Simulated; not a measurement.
## What other settings do to the phonons of GeH2 (model cell, started as rutile)

Wanted: the effect of changed and faulty phonon settings on GeH2 (model cell, started as rutile).

Calculated with an electronic-structure code; DFT PBEsol, scalar-relativistic, plane waves, PAW.

This is a report of a sequence of runs, with most program output left out.

The structure was built from a prototype and need not be the compound's stable phase.

## (1) The structure

The structure is tetragonal, space group P4_2/mnm (No. 136). The conventional cell has a = 4.316 Å, b = 4.316 Å, c = 3.250 Å, α = 90.00°, β = 90.00°, γ = 90.00°. Nearest to Ge lie 2 H at 1.89 Å. Nearest to H lie 1 Ge at 1.89 Å. Farther neighbours are not listed.

As a file:

```cif
data_structure
_symmetry_space_group_name_H-M 'P 1'
_symmetry_Int_Tables_number 1
_cell_length_a 4.3162
_cell_length_b 4.3162
_cell_length_c 3.2501
_cell_angle_alpha 90.000
_cell_angle_beta 90.000
_cell_angle_gamma 90.000
_cell_volume 60.55
loop_
_atom_site_label
_atom_site_type_symbol
_atom_site_fract_x
_atom_site_fract_y
_atom_site_fract_z
_atom_site_occupancy
Ge1 Ge 0.00000 0.00000 0.00000 1
Ge2 Ge 0.50000 0.50000 0.50000 1
H3 H 0.30963 0.30963 0.00000 1
H4 H 0.69037 0.69037 0.00000 1
H5 H 0.80963 0.19037 0.50000 1
H6 H 0.19037 0.80963 0.50000 1
```

## (2) The dispersion

The cell comes from relaxations at this level that are not shown. Stability and thermal properties need the whole zone. Linear response on a 2×2×2 q mesh gives force constants as far as a supercell of that size would.

input.yaml

```yaml
crystal:
  lattice:
    - [4.3161536403, 0.0, 0.0]
    - [0.0, 4.3161536403, 0.0]
    - [0.0, 0.0, 3.2501309717]
  atoms:
    - { symbol: Ge, position: [0.0, 0.0, 0.0] }
    - { symbol: Ge, position: [0.5, 0.5, 0.5] }
    - { symbol: H, position: [0.3096270202, 0.3096270202, 0.0] }
    - { symbol: H, position: [0.6903729798, 0.6903729798, 0.0] }
    - { symbol: H, position: [0.8096270202, 0.1903729798, 0.5] }
    - { symbol: H, position: [0.1903729798, 0.8096270202, 0.5] }
kpoints:
  mp_grid: { grid: [8, 8, 10] }
hamiltonian:
  xc: pbesol
scf:
  occupations: { method: methfessel_paxton, width: 0.15 }
output:
  eigenvalues: true
phonons:
  method: dfpt
  qmesh: [2, 2, 2]
  temperatures: { t_max: 1000, t_step: 50 }
  qpath:
    path:
      - [[0.0, 0.0, 0.0], [0.0, 0.5, 0.0], [0.5, 0.5, 0.0], [0.0, 0.0, 0.0], [0.0, 0.0, 0.5], [0.0, 0.5, 0.5], [0.5, 0.5, 0.5], [0.0, 0.0, 0.5]]
      - [[0.0, 0.5, 0.0], [0.0, 0.5, 0.5]]
      - [[0.5, 0.5, 0.0], [0.5, 0.5, 0.5]]
    npoints: 10
```

The run is started by

```bash
dft run input.yaml --threads 8 --pin off --max-ram 14336MiB --backend cpu --events-out ev --progress --plain --runs-dir out
```

The job ended after 88 s (8 threads of Arm Neoverse V2, shared host; peak memory 1 GiB).

Numbers from this step:

```yaml
volume_per_atom: 10.09 Å³
gap_on_the_k_mesh: 0 eV
sum_rule_residual_before_enforcement: 1.19e-5 eV/Å²
lowest_frequency_on_the_path: -828.5 cm⁻¹
point_group: 4/mmm
highest_frequency_on_the_path_or_at_a_solved_wavevector: 1121 cm⁻¹
highest_optical_mode_at_the_zone_centre_no_lo_to_term: 1121 cm⁻¹
lowest_optical_zone_centre_mode: -553.3 cm⁻¹
lowest_mode_on_the_q_mesh_acoustic_modes_at_gamma_apart: -828.5 cm⁻¹
```

Frequencies (cm⁻¹) solved at each irreducible wavevector; negative means imaginary. Frequencies by wavevector, by row:

| q in reciprocal lattice units | star | mode 1 | mode 2 | mode 3 | mode 4 | mode 16 | mode 17 | mode 18 |
| --- | --- | --- | --- | --- | --- | --- | --- | --- |
| 0 0 0 | 1 | -553.3 | -395.5 | 0 | 0 | 722.2 | 881.8 | 1121 |
| 0 0 -0.5 | 1 | -828.5 | -828.5 | 80.5 | 80.5 | 673.2 | 979.8 | 979.8 |
| 0 -0.5 0 | 2 | -329.5 | -329.5 | 42 | 42 | 672.6 | 944.9 | 944.9 |
| 0 -0.5 -0.5 | 2 | -675.6 | -675.6 | 10.9 | 10.9 | 729.1 | 1010 | 1010 |
| -0.5 -0.5 0 | 1 | -450.8 | -450.8 | -136.1 | -136.1 | 574.7 | 980 | 980 |
| -0.5 -0.5 -0.5 | 1 | -785.9 | -785.9 | 68.4 | 68.4 | 607.8 | 965.7 | 965.7 |

Symmetry leaves 6 wavevectors to solve. The lowest mode among them, the acoustic zeros apart, lies at q = (0, 0, -0.5) and is imaginary, 828.5i cm⁻¹, so the energy falls along it.

## (3) Test: coarser exchange-correlation grid

The change under test: coarser exchange-correlation grid. A coarse grid for exchange and correlation breaks translation symmetry slightly, which shows in the acoustic modes.

input.yaml: that of step 2 with these lines changed.

```diff
@@ -30 +30,3 @@
     npoints: 10
+basis:
+  xc_grid: 1
```

It took 93 s on 8 threads; peak memory 1.1 GiB.

This step gave:

- sum-rule residual before enforcement: 2.98e-4 eV/Å²

Frequencies (cm⁻¹) solved at each irreducible wavevector; negative means imaginary. Frequencies by wavevector, by row:

(Unchanged from step 2.)

Patterns of degenerate modes are one choice out of their space. The modes at Γ (shares of kinetic energy by element, %) (negative means imaginary):

| mode | frequency (cm⁻¹) | symmetry | Ge % | H % |
| --- | --- | --- | --- | --- |
| 1 | -553.3 | B1u | 3 | 97 |
| 2 | -395.5 | A2u | 3 | 97 |
| 3 | 0.0 | acoustic | 97 | 3 |
| 4 | 0.0 | acoustic | 97 | 3 |
| 5 | 0.0 | acoustic | 97 | 3 |
| 6 | 95.9 | B1u | 97 | 3 |
| 7 | 175.4 | Eu | 99 | 1 |
| 8 | 175.4 | Eu | 99 | 1 |
| 9 | 296.6 | B1g | 0 | 100 |
| 10 | 355.8 | Eu | 3 | 97 |
| 11 | 355.8 | Eu | 3 | 97 |
| 12 | 558.9 | Eu | 1 | 99 |
| 13 | 558.9 | Eu | 1 | 99 |
| 14 | 608.0 | Eg | 0 | 100 |
| 15 | 608.0 | Eg | 0 | 100 |
| 16 | 722.2 | A2g | 0 | 100 |
| 17 | 881.8 | B2g | 0 | 100 |
| 18 | 1121.4 | A1g | 0 | 100 |

Displacements in mode 1 (-553.3 cm⁻¹), the largest set to 1:
```
Ge1  0.00  0.00  0.03
Ge2  0.00  0.00 -0.03
H3   0.00  0.00  1.00
H4   0.00  0.00  1.00
H5   0.00  0.00 -1.00
H6   0.00  0.00 -1.00
```

Displacements in mode 13 (558.9 cm⁻¹), the largest set to 1:
```
Ge1  0.00  0.01  0.00
Ge2  0.01 -0.01  0.00
H3  -0.68  1.00  0.00
H4  -0.68  1.00  0.00
H5   0.18 -0.76  0.00
H6   0.18 -0.76  0.00
```

With coarser exchange-correlation grid the modes on the same q mesh, paired by rank, move by less than 0.1 cm⁻¹.

## (4) Test: three SCF iterations

The change under test: three SCF iterations. The ground state may not be reached. Against the base run the input also has no q mesh.

input.yaml, the sections that differ from step 3:

```yaml
scf:
  occupations: { method: methfessel_paxton, width: 0.15 }
  max_iter: 3
phonons:
  method: dfpt
# crystal, kpoints, hamiltonian, output: as in step 3
# basis: removed
```

Elapsed: 1.6 s, on 8 threads; peak memory 0.5 GiB.

The run stopped without converging, so none of its numbers is a property of the system.

The fault put into the input: too few SCF iterations.

## (5) What came out

```
highest optical mode at the zone centre (no LO-TO term), base                              : 1121 cm⁻¹
lowest optical zone-centre mode, base                                                      : -553 cm⁻¹
highest optical mode at the zone centre (no LO-TO term), coarser exchange-correlation grid : 1121 cm⁻¹
lowest optical zone-centre mode, coarser exchange-correlation grid                         : -553 cm⁻¹
```

**Reading.** With coarser exchange-correlation grid the modes on the same q mesh, paired by rank, move by less than 0.1 cm⁻¹. With three SCF iterations the run did not converge: too few SCF iterations. The base run itself has imaginary modes: it ran to its end, but the structure is not a minimum. The q mesh stands for a supercell only 6.5 Å across, so branches between the solved wavevectors are rough. With no gap, or one that is small against the smearing, the frequencies hang on the k mesh and the smearing, most of all near Kohn anomalies. The starting cell was built on a prototype and not taken from a measurement, so the phase need not exist. These are harmonic frequencies at zero temperature: anharmonic shifts, linewidths and thermal expansion are left out.

[Logs are printed without paths, hosts, clocks, repeated set-up lines and the standing remarks that a program may print on its own settings, such as how far it seeks lower states.]

[Hosts, paths, dates, database ids (printed as entryN), source tags and the programs' standing remarks are cut or masked in the printed files.]
